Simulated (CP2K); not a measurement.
Two runs for the C K edge of aniline. Run A: CP2K XAS_TDP, all-electron GAPW, PBEh(45%), aug-cc-pVDZ, TDA, no relativity. Run B differs in one setting.

First lines with a strength over 0.0015. A:

```tsv
atom	energy (eV)	states	strength, one atom
C2 (bonded to 2 C and N)	282.69	1	0.0617
	286.18	2	0.0031
	286.83	1	0.0039
	287.63	2	0.0036
	288.24	1	0.0020
C3 (bonded to 2 C and H), 2 alike	281.57	1	0.0458
	283.92	1	0.0108
	284.69	1	0.0021
	284.96	1	0.0018
	285.46	1	0.0019
C4 (bonded to 2 C and H), 2 alike	281.42	1	0.0534
	284.17	1	0.0104
	285.95	1	0.0035
	285.99	1	0.0030
	287.00	1	0.0067
C5 (bonded to 2 C and H)	281.68	1	0.0501
	283.92	1	0.0093
	284.72	1	0.0015
	285.70	1	0.0026
	285.72	1	0.0021
```

B:

```tsv
atom	energy (eV)	states	strength, one atom
C2 (bonded to 2 C and N)	282.87	1	0.0621
	286.43	1	0.0032
	287.07	1	0.0041
	287.88	2	0.0036
	288.47	1	0.0021
C3 (bonded to 2 C and H), 2 alike	281.70	1	0.0462
	284.14	1	0.0115
	284.90	1	0.0020
	285.18	1	0.0017
	285.68	1	0.0020
C4 (bonded to 2 C and H), 2 alike	281.62	1	0.0537
	284.42	1	0.0106
	286.19	1	0.0035
	286.24	1	0.0029
	287.25	1	0.0068
C5 (bonded to 2 C and H)	281.86	1	0.0504
	284.16	1	0.0097
	285.92	1	0.0024
	285.95	1	0.0023
	286.78	1	0.0044
```

Q: Which was it: GW2X switched on, the basis, the functional, scalar relativity switched on?

Scalar relativity switched on. Relativity shifts all lines of an element by nearly the same amount and keeps their strengths. Against PBEh(45%) in aug-cc-pVDZ, the leading lines move by +0.18 eV (C2, to 282.87), +0.13 eV (C3, to 281.70), +0.20 eV (C4, to 281.62) and +0.18 eV (C5, to 281.86). The next line of C2 over the strength cut lies 3.56 eV higher, against 3.49.

Measured cost of the runs behind these results (CP2K, core-level spectrum, PBEh(45%), all-electron, C6H7N, 14 atoms, basis aug-cc-pVDZ): 2 runs, 85 to 86 s each, on 4 threads of Arm Neoverse V1, shared host.

[Banner, clock and machine lines of the logs are left out without a mark of their own.]

[Logs are printed without paths, hosts, clocks, repeated set-up lines and the standing remarks that a program may print on its own settings, such as how far it seeks lower states.]

[Hosts, paths, dates, database ids (printed as entryN), source tags and the programs' standing remarks are cut or masked in the printed files.]
